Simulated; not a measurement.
VGe2P4 monolayer in a perpendicular field. The cell holds 7 atoms: 4 P, 2 Ge and 1 V. Cell: a = 3.515 Å, b = 3.515 Å, c = 27.500 Å, α = 90.0°, β = 90.0°, γ = 120.0°. Vacuum lies along c. The calculation used plane-wave DFT, PBE-D3(BJ), built-in PAW (set soft_1); PAW set soft_1 (and 1 further level or step), with cutoff 420 eV, 18×18×1 k-mesh, smearing width 0.02585 eV, collinear spin, 1 layers, stack VGe2P4 monolayer, PAW set soft 1, starting moments 0 0.01 -0.03 0.64 -0.03 0.01 0 μB in one of its runs. The gap without field is none. The work function, upper face is 5.46 eV and the equivalent conductor thickness, atoms held is 11.6 Å. It took 4 runs, 8.1 min in all on 4 threads of Intel Xeon Platinum 8259CL at 2.50GHz (Skylake/Cascade Lake), shared host (the runs of this entry). The induced dipole equals that of a perfect conductor 11.59 Å thick, while the outer atoms lie 9.50 Å apart. There is no gap over 0.03 eV, with or without the field. For an open d or f shell that can be the fault of a semilocal functional without a Hubbard term. The run is spin-polarised, with a total moment of 0.80 μB a cell (absolute 0.98). The program's warnings: xc potential rough in thin density. Spin-orbit coupling is left out. The outer anions sit over the metal atoms, one of several polytypes of such layers and not the lowest for every compound.

```xyz
7
Lattice="3.5151 0.0000 0.0000 -1.7576 3.0442 0.0000 0.0000 0.0000 27.4996" Properties=species:S:1:pos:R:3
P     0.0000    0.0000    9.0000
Ge    0.0000    2.0294   10.1038
P     0.0000    2.0294   12.4356
V     0.0000    0.0000   13.7498
P     0.0000    2.0294   15.0640
Ge    0.0000    2.0294   17.3958
P     0.0000    0.0000   18.4996
```

[Logs are printed without paths, hosts, clocks, repeated set-up lines and the standing remarks that a program may print on its own settings, such as how far it seeks lower states.]

[Hosts, paths, dates, database ids (printed as entryN), source tags and the programs' standing remarks are cut or masked in the printed files.]

[Maps of the electrostatic potential energy from the program leave out the sawtooth potential of an applied field or a dipole correction, so their vacuum need not be flat; planar profiles and work functions include it.]
